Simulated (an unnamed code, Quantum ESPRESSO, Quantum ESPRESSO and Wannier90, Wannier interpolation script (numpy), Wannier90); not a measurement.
# Berry curvature and Hall response of free-standing square Rh monolayer, spacing 3.069 A

Aim: the intrinsic anomalous Hall and Nernst conductivities of free-standing square Rh monolayer, spacing 3.069 A, and how far they are converged.

Calculated with Quantum ESPRESSO and Wannier90; PBE, plane waves, spinors with spin–orbit coupling; Wannier interpolation.

### 1. The starting structure

The cell holds 1 atom: 1 Rh. Cell: a = 3.069 Å, b = 3.069 Å, c = 14.000 Å, α = 90.0°, β = 90.0°, γ = 90.0°. model lattice. Vacuum lies along c.

 

### 2. Self-consistent run

Without spin–orbit coupling the anomalous Hall conductivity of a collinear magnet vanishes, so the run uses two-component states. It also sets the energy scale for the windows of the Wannier step. With the coupling on, the direction of the moments lowers the symmetry and decides which components may be finite.

Starting order: parallel moments, majority spin along (0.00, 0.00, 1.00).

scf.in

```
&control
  calculation = 'scf', prefix = 'w', outdir = './tmp', pseudo_dir = './pseudo'
/
&system
  ibrav = 0, nat = 1, ntyp = 1
  ecutwfc = 75
  occupations = 'smearing', smearing = 'fd', degauss = 0.003675
  nbnd = 29
  noncolin = .true., lspinorb = .true.
  starting_magnetization(1) = 0.088, angle1(1) = 0.0000, angle2(1) = 0.0000
/
&electrons
  conv_thr = 1e-09, mixing_beta = 0.4, mixing_mode = 'plain', electron_maxstep = 100
/
CELL_PARAMETERS angstrom
 3.06900000 0.00000000 0.00000000
 0.00000000 3.06900000 0.00000000
 0.00000000 0.00000000 14.00000000
ATOMIC_SPECIES
 Rh 1.0 Rh.upf
ATOMIC_POSITIONS crystal
 Rh 0.00000000 0.00000000 0.50000000
K_POINTS automatic
 7 7 1 0 0 0
```

Started as:

```bash
OMP_NUM_THREADS=1 mpirun -n 2 pw.x -nk 2 -in scf.in > scf.out
```

Log:

```text
[excerpt: banner, timings and solver notes left out]
Program PWSCF v.7.5 starts
     bravais-lattice index     =            0
     lattice parameter (alat)  =       5.7996  a.u.
     unit-cell volume          =     889.8533 (a.u.)^3
     number of atoms/cell      =            1
     number of atomic types    =            1
     number of electrons       =        17.00
     number of Kohn-Sham states=           29
     kinetic-energy cutoff     =      75.0000  Ry
     charge density cutoff     =     300.0000  Ry
     scf convergence threshold =      1.0E-09
     mixing beta               =       0.4000
     number of iterations used =            8  plain     mixing
     Exchange-correlation= PBE
                           (   1   4   3   4   0   0   0)
     Noncollinear calculation with spin-orbit
     celldm(1)=   5.799569  celldm(2)=   0.000000  celldm(3)=   0.000000
     celldm(4)=   0.000000  celldm(5)=   0.000000  celldm(6)=   0.000000
     crystal axes: (cart. coord. in units of alat)
               a(1) = (   1.000000   0.000000   0.000000 )
               a(2) = (   0.000000   1.000000   0.000000 )
               a(3) = (   0.000000   0.000000   4.561746 )
     reciprocal axes: (cart. coord. in units 2 pi/alat)
               b(1) = (  1.000000  0.000000  0.000000 )
               b(2) = (  0.000000  1.000000  0.000000 )
               b(3) = (  0.000000  0.000000  0.219214 )
     PseudoPot. # 1 for Rh read from file:
     ./pseudo/Rh.upf
     Pseudo is Norm-conserving + core correction, Zval = 17.0
     Generated using ONCVPSP code by D. R. Hamann
     atomic species   valence    mass     pseudopotential
     Rh               17.00     1.00000     Rh( 1.00)
     16 Sym. Ops., with inversion, found
   Cartesian axes
     site n.     atom                  positions (alat units)
         1        Rh     tau(   1) = (   0.0000000   0.0000000   2.2808732  )
     number of k points=    10  Fermi-Dirac smearing, width (Ry)=  0.0037
                       cart. coord. in units 2pi/alat
        k(    1) = (   0.0000000   0.0000000   0.0000000), wk =   0.0204082
        k(    2) = (   0.0000000   0.1428571   0.0000000), wk =   0.0816327
        k(    3) = (   0.0000000   0.2857143   0.0000000), wk =   0.0816327
        k(    4) = (   0.0000000   0.4285714   0.0000000), wk =   0.0816327
        k(    5) = (   0.1428571   0.1428571   0.0000000), wk =   0.0816327
        k(    6) = (   0.1428571   0.2857143   0.0000000), wk =   0.1632653
        k(    7) = (   0.1428571   0.4285714   0.0000000), wk =   0.1632653
        k(    8) = (   0.2857143   0.2857143   0.0000000), wk =   0.0816327
[... cut ...]
          k = 0.1429 0.4286 0.0000 (  9763 PWs)   bands (ev):
   -80.3238 -79.1802 -50.6118 -50.2544 -47.0280 -46.6096 -46.1158 -45.8747
    -4.2986  -4.2851  -3.8525  -3.5798  -3.4449  -3.2611  -3.1321  -2.6902
    -2.1287  -2.1011  -0.4865  -0.0784   2.4144   2.8872   3.4749   3.9219
     5.7173   5.7615   6.3449   6.5413   7.2974
          k = 0.2857 0.2857 0.0000 (  9767 PWs)   bands (ev):
   -80.3233 -79.1796 -50.6136 -50.2554 -47.0314 -46.6098 -46.1165 -45.8797
    -4.2254  -3.9668  -3.7419  -3.7087  -3.4239  -3.1908  -2.8127  -2.6957
    -2.5519  -2.3188  -1.5237  -0.9956   3.0873   3.4967   5.0732   5.1200
     6.1788   6.4079   6.5340   6.5738   6.6793
          k = 0.2857 0.4286 0.0000 (  9784 PWs)   bands (ev):
   -80.3213 -79.1776 -50.6221 -50.2601 -47.0464 -46.6158 -46.1177 -45.8953
    -4.4806  -4.1793  -3.7613  -3.6294  -3.3952  -3.1077  -2.8982  -2.5614
    -2.4353  -1.9871   0.4630   0.8948   3.2851   3.6942   4.6191   5.0727
     6.6768   6.7212   7.2656   7.5002   8.2415
          k = 0.4286 0.4286 0.0000 (  9794 PWs)   bands (ev):
   -80.3192 -79.1754 -50.6303 -50.2648 -47.0612 -46.6211 -46.1189 -45.9112
    -4.8434  -4.1440  -4.0151  -3.7681  -3.4772  -2.9521  -2.8762  -2.1753
    -2.0117  -1.3764   2.0090   2.3744   3.8101   4.1024   6.1628   6.2807
     6.6751   6.9204   8.1392   8.2110   8.2689
     the Fermi energy is    -2.2422 ev
!    total energy              =    -234.32091645 Ry
     estimated scf accuracy    <          3.8E-10 Ry
     smearing contrib. (-TS)   =      -0.00211453 Ry
     internal energy E=F+TS    =    -234.31880192 Ry
     The total energy is F=E-TS. E is the sum of the following terms:
     one-electron contribution =    -476.77838089 Ry
     hartree contribution      =     236.32951783 Ry
     xc contribution           =     -37.56125424 Ry
     ewald contribution        =      43.69131538 Ry
     total magnetization       =    -0.00     0.00     1.69 Bohr mag/cell
     absolute magnetization    =     1.71 Bohr mag/cell
     convergence has been achieved in  14 iterations
     XML data file, charge density, pseudopotentials, collected wavefunctions
     Called by init_run:
     Called by electrons:
     Called by c_bands:
     Called by *egterg:
     Called by h_psi:
                                        0.00s GPU  (     332 calls)
     General routines
     Parallel routines
=------------------------------------------------------------------------------=
   JOB DONE.
=------------------------------------------------------------------------------=
=------------------------------------------------------------------------------=
   JOB DONE.
=------------------------------------------------------------------------------=
```

It took 77 s on 2 MPI ranks of Intel Xeon at 2.70GHz, shared host.

Read from the output:

```yaml
fermi_energy: -2.242 eV
magnetization: 0, 0, 1.69 μB
absolute_magnetization: 1.71 μB
```

Spin moment in the sphere by atom:

```csv
atom,x (μB),y (μB),z (μB),size
Rh1,0.00,0.00,1.58,1.58
```

The run ends ferromagnetic, in the typed pattern.

### 3. Reference path

A path that lies mostly off the mesh serves as the test of the interpolation.

bands.in

```
&control
  calculation = 'bands', prefix = 'w', outdir = './tmp', pseudo_dir = './pseudo', verbosity = 'low'
/
&system
  ibrav = 0, nat = 1, ntyp = 1
  ecutwfc = 75
  occupations = 'smearing', smearing = 'fd', degauss = 0.003675
  nbnd = 29
  noncolin = .true., lspinorb = .true.
  starting_magnetization(1) = 0.088, angle1(1) = 0.0000, angle2(1) = 0.0000
/
&electrons
  conv_thr = 1e-09, mixing_beta = 0.4, mixing_mode = 'plain', electron_maxstep = 100, diago_full_acc = .true.
/
CELL_PARAMETERS angstrom
 3.06900000 0.00000000 0.00000000
 0.00000000 3.06900000 0.00000000
 0.00000000 0.00000000 14.00000000
ATOMIC_SPECIES
 Rh 1.0 Rh.upf
ATOMIC_POSITIONS crystal
 Rh 0.00000000 0.00000000 0.50000000
K_POINTS crystal_b
4
 0.00000000 0.00000000 0.00000000 10
 0.00000000 0.50000000 0.00000000 10
 0.50000000 0.50000000 0.00000000 10
 0.00000000 0.00000000 0.00000000 10
```

Started as:

```bash
OMP_NUM_THREADS=1 mpirun -n 2 pw.x -nk 2 -in bands.in > bands.out
```

Log:

```text
[excerpt: banner, timings and solver notes left out]
[banner, memory and clock lines left out]
     bravais-lattice index     =            0
     lattice parameter (alat)  =       5.7996  a.u.
     unit-cell volume          =     889.8533 (a.u.)^3
     number of atoms/cell      =            1
     number of atomic types    =            1
     number of electrons       =        17.00
     number of Kohn-Sham states=           29
     kinetic-energy cutoff     =      75.0000  Ry
     charge density cutoff     =     300.0000  Ry
     Exchange-correlation= PBE
[...]
-2.5433  -2.1005  -1.9174  -1.5019   0.0188   0.3566   2.6047   2.6571
     3.7826   3.8441   4.2724   4.3799   7.3357
          k = 0.0000 0.0000 0.0000 (  9697 PWs)   bands (ev):
   -80.3301 -79.1868 -50.5825 -50.2379 -46.9758 -46.5883 -46.1115 -45.8210
    -5.3004  -4.8780  -4.8283  -4.1537  -3.7706  -3.3169  -3.0953  -2.8159
    -2.5629  -2.0496  -1.8692  -1.4586  -0.1092   0.2111   2.5273   2.5800
     3.6959   3.7554   4.1976   4.3062   7.2484
     XML data file, pseudopotentials, collected wavefunctions
                                        0.00s GPU  (    1081 calls)
                                        0.00s GPU  (    1081 calls)
```

It took 1.9 min on 2 MPI ranks.

### 4. States on the Wannier mesh

This interface needs every point of a uniform mesh, without symmetry, and many empty states for the outer window.

nscf.in

```
&control
  calculation = 'nscf', prefix = 'w', outdir = './tmp', pseudo_dir = './pseudo', verbosity = 'low'
/
&system
  ibrav = 0, nat = 1, ntyp = 1
  ecutwfc = 75
  occupations = 'smearing', smearing = 'fd', degauss = 0.003675
  nbnd = 89
  noncolin = .true., lspinorb = .true.
  starting_magnetization(1) = 0.088, angle1(1) = 0.0000, angle2(1) = 0.0000
  nosym = .true., noinv = .true.
/
&electrons
  conv_thr = 1e-09, mixing_beta = 0.4, mixing_mode = 'plain', electron_maxstep = 100, diago_full_acc = .true.
/
CELL_PARAMETERS angstrom
 3.06900000 0.00000000 0.00000000
 0.00000000 3.06900000 0.00000000
 0.00000000 0.00000000 14.00000000
ATOMIC_SPECIES
 Rh 1.0 Rh.upf
ATOMIC_POSITIONS crystal
 Rh 0.00000000 0.00000000 0.50000000
K_POINTS crystal
25
 0.0000000000 0.0000000000 0.0000000000 0.04000000
 0.0000000000 0.2000000000 0.0000000000 0.04000000
 0.0000000000 0.4000000000 0.0000000000 0.04000000
 ... (the rest of the uniform mesh)
```

Started as:

```bash
OMP_NUM_THREADS=1 mpirun -n 2 pw.x -nk 2 -in nscf.in > nscf.out
```

Log:

```text
[excerpt: banner, timings and solver notes left out]
[banner, memory and clock lines left out]
     bravais-lattice index     =            0
     lattice parameter (alat)  =       5.7996  a.u.
     unit-cell volume          =     889.8533 (a.u.)^3
     number of atoms/cell      =            1
     number of atomic types    =            1
     number of electrons       =        17.00
     number of Kohn-Sham states=           89
     kinetic-energy cutoff     =      75.0000  Ry
     charge density cutoff     =     300.0000  Ry
[...]
17.4252  17.7627  18.1451  18.2423  18.2790  18.3421  18.3676  18.4361
    18.8277  19.0029  19.8818  20.1861  20.2039  20.4431  20.6891  20.8707
    21.0915  21.2365  22.3713  22.4005  22.5868  22.5963  22.8820  23.0498
    23.0505  23.1729  23.6003  23.7056  23.7841  23.9467  24.0187  24.0388
    24.3722
     the Fermi energy is    -2.2388 ev
     (compare with:    -2.2422 eV, computed in scf)
     XML data file, pseudopotentials, collected wavefunctions
                                        0.00s GPU  (     861 calls)
                                        0.00s GPU  (     861 calls)
```

Run time: 6.1 min. Hardware: 2 MPI ranks; 12 min of CPU time.

### 5. Overlaps, projections and spin matrices

Overlaps between neighbouring points give spreads and the position operator; the spin matrices serve the spin current.

pw2wan.in

```
&inputpp
  outdir = './tmp', prefix = 'w', seedname = 'w'
  write_mmn = .true., write_amn = .true., write_spn = .true., spn_formatted = .true.
/
```

Started as:

```bash
OMP_NUM_THREADS=1 mpirun -n 2 pw2wannier90.x -in pw2wan.in > pw2wannier90.out
```

Log:

```text
[excerpt: banner, timings and solver notes left out]
[banner, memory and clock lines left out]
     Reading nscf_save data
     ./tmp/w.save/
     IMPORTANT: XC functional enforced from input :
     Exchange-correlation= PBE
                           (   1   4   3   4   0   0   0)
     Any further DFT definition will be discarded
     Please, verify this is what you really want
     Reading collected, re-writing distributed wavefunctions
      Spin CASE ( non-collinear )
  Wannier mode is: standalone
  -----------------
  *** Reading nnkp
  -----------------
[...]
0.000000    0.000000    2.280873  1  1  1    1.000000
[... cut ...]
  *** Compute  A projections
  Number of local k points =       25
  AMN calculated
  ---------------
  *** Compute  M
  ---------------
  Number of local k points =       25
  MMN calculated
  ------------------
  *** Compute  Spin
  ------------------
  Number of local k points =       25
  SPIN calculated
  *** Orbital terms are not computed
  *** SHC terms are not computed
  ----------------
  *** Write bands
  ----------------
  *** Plot info is not printed
  *** Parity info is not printed
  ------------
  *** Stop pp
  ------------
     Internal routines:
     Internal routines:
```

Elapsed: 39 s, on 2 MPI ranks; 76 s of CPU time.

### 6. Wannier90

Wannier90 first disentangles the subspace, then fixes the gauge.

w.win

```
num_wann = 18
num_bands = 81
exclude_bands = 1-8
dis_win_max = 23.78
dis_froz_max = 0.76
dis_num_iter = 200
dis_conv_tol = 1e-7
dis_mix_ratio = 0.8
num_iter = 200
conv_tol = 1e-6
conv_window = 4
num_print_cycles = 50
guiding_centres = true
spinors = true
spn_formatted = true
write_u_matrices = true
begin projections
f=0.000000,0.000000,0.500000:s;p;d
end projections
begin unit_cell_cart
ang
 3.06900000 0.00000000 0.00000000
 0.00000000 3.06900000 0.00000000
 0.00000000 0.00000000 14.00000000
end unit_cell_cart
begin atoms_frac
Rh 0.00000000 0.00000000 0.50000000
end atoms_frac
mp_grid = 5 5 1
begin kpoints
 0.0000000000 0.0000000000 0.0000000000
 0.0000000000 0.2000000000 0.0000000000
 0.0000000000 0.4000000000 0.0000000000
 ... (the rest of the uniform mesh)
end kpoints
```

Started as:

```bash
OMP_NUM_THREADS=1 mpirun -n 2 wannier90.x w > wannier90.out
```

Log:

```text
[excerpt: banners, tables of k-points and intermediate centres left out]
                                    SYSTEM
                                    ------
                              Lattice Vectors (Ang)
                    a_1     3.069000   0.000000   0.000000
                    a_2     0.000000   3.069000   0.000000
                    a_3     0.000000   0.000000  14.000000
                   Unit Cell Volume:     131.86265  (Ang^3)
                        Reciprocal-Space Vectors (Ang^-1)
                    b_1     2.047307   0.000000   0.000000
                    b_2     0.000000   2.047307   0.000000
                    b_3     0.000000   0.000000   0.448799
 *----------------------------------------------------------------------------*
 |   Site       Fractional Coordinate          Cartesian Coordinate (Ang)     |
 +----------------------------------------------------------------------------+
 | rh   1   0.00000   0.00000   0.50000   |    0.00000   0.00000   7.00000    |
 *----------------------------------------------------------------------------*
                                ------------
                                K-POINT GRID
                                ------------
             Grid size =  5 x  5 x  1      Total points =   25
 *---------------------------------- MAIN ------------------------------------*
 |  Number of Wannier Functions               :                18             |
 |  Number of Objective Wannier Functions     :                18             |
 |  Number of input Bloch states              :                81             |
 |  Output verbosity (1=low, 5=high)          :                 1             |
[... cut ...]
 +---------------------------------------------------------------------+<-- DIS
[... further iterations ...]
             <<<      Delta < 1.000E-07  over  3 iterations     >>>
             <<< Disentanglement convergence criteria satisfied >>>
        Final Omega_I    17.95505215 (Ang^2)
 +----------------------------------------------------------------------------+
 Writing checkpoint file w.chk... done
 *------------------------------- WANNIERISE ---------------------------------*
[... further iterations ...]
 Initial State
[... further iterations ...]
    100    -0.258E-01     0.2150748466       23.2837958920       2.75  <-- CONV
    150    -0.738E-03     0.0544024914       22.7738787329       3.21  <-- CONV
    200    -0.578E-05     0.0032981216       22.7675688314       3.67  <-- CONV
 Final State
  WF centre and spread    1  (  0.007326, -0.002368, -6.057259 )     1.41262661
  WF centre and spread    2  (  0.000674, -0.001725, -6.036234 )     1.47090319
  WF centre and spread    3  ( -0.003184, -0.000184,  6.054588 )     1.41399742
  WF centre and spread    4  ( -0.001698,  0.002739,  6.038861 )     1.46942192
  WF centre and spread    5  ( -0.485529, -0.479044, -6.993744 )     1.49529733
  WF centre and spread    6  (  0.498008,  0.497631,  6.998072 )     1.52016549
  WF centre and spread    7  (  0.483566,  0.480666,  6.999313 )     1.49504520
  WF centre and spread    8  ( -0.497728, -0.497902,  6.996378 )     1.52016680
  WF centre and spread    9  (  0.478365, -0.484594,  6.997555 )     1.49402752
  WF centre and spread   10  ( -0.497518,  0.497629,  7.000003 )     1.51977131
  WF centre and spread   11  ( -0.001626, -0.000012,  6.995707 )     0.83900228
  WF centre and spread   12  (  0.000445, -0.000011, -6.995767 )     0.88213778
  WF centre and spread   13  ( -0.000036,  0.001044,  6.995905 )     0.83900773
  WF centre and spread   14  (  0.000006, -0.000443, -6.995763 )     0.88212611
  WF centre and spread   15  (  0.001573, -0.000516, -6.999993 )     0.74067988
  WF centre and spread   16  ( -0.000157,  0.000150,  7.000000 )     0.75634901
  WF centre and spread   17  ( -0.480681,  0.485114, -6.992050 )     1.49630009
  WF centre and spread   18  (  0.498006, -0.498105,  6.994449 )     1.52054316
  Sum of centres and spreads ( -0.000188,  0.000067, 28.000021 )    22.76756883
         Spreads (Ang^2)       Omega I      =    17.955052149
        ================       Omega D      =     0.003272031
                               Omega OD     =     4.809244651
    Final Spread (Ang^2)       Omega Total  =    22.767568831
 Writing checkpoint file w.chk... done
 *---------------------------------------------------------------------------*
 |                               PLOTTING                                    |
 *---------------------------------------------------------------------------*
 *===========================================================================*
 *===========================================================================*
 All done: wannier90 exiting
```

This step gave:

| Quantity | Value |
| --- | --- |
| gauge-invariant spread | 17.96 Å² |
| diagonal spread | 0.003272 Å² |
| off-diagonal spread | 4.809 Å² |
| total spread | 22.77 Å² |

(Part 1 of 3 ends here.)

[Logs and program files are shortened in this print: banners, set-up blocks, solver, clock and traceback lines can be left out without a mark of their own.]

[Logs are printed without paths, hosts, clocks, repeated set-up lines and the standing remarks that a program may print on its own settings, such as how far it seeks lower states.]

[Hosts, paths, dates, database ids (printed as entryN), source tags and the programs' standing remarks are cut or masked in the printed files.]

[Where a cell is said to come from a database of computed structures, the database is the Materials Project.]

[Lattice constants of own cells that a recipe calls measured were typed without a cited source.]
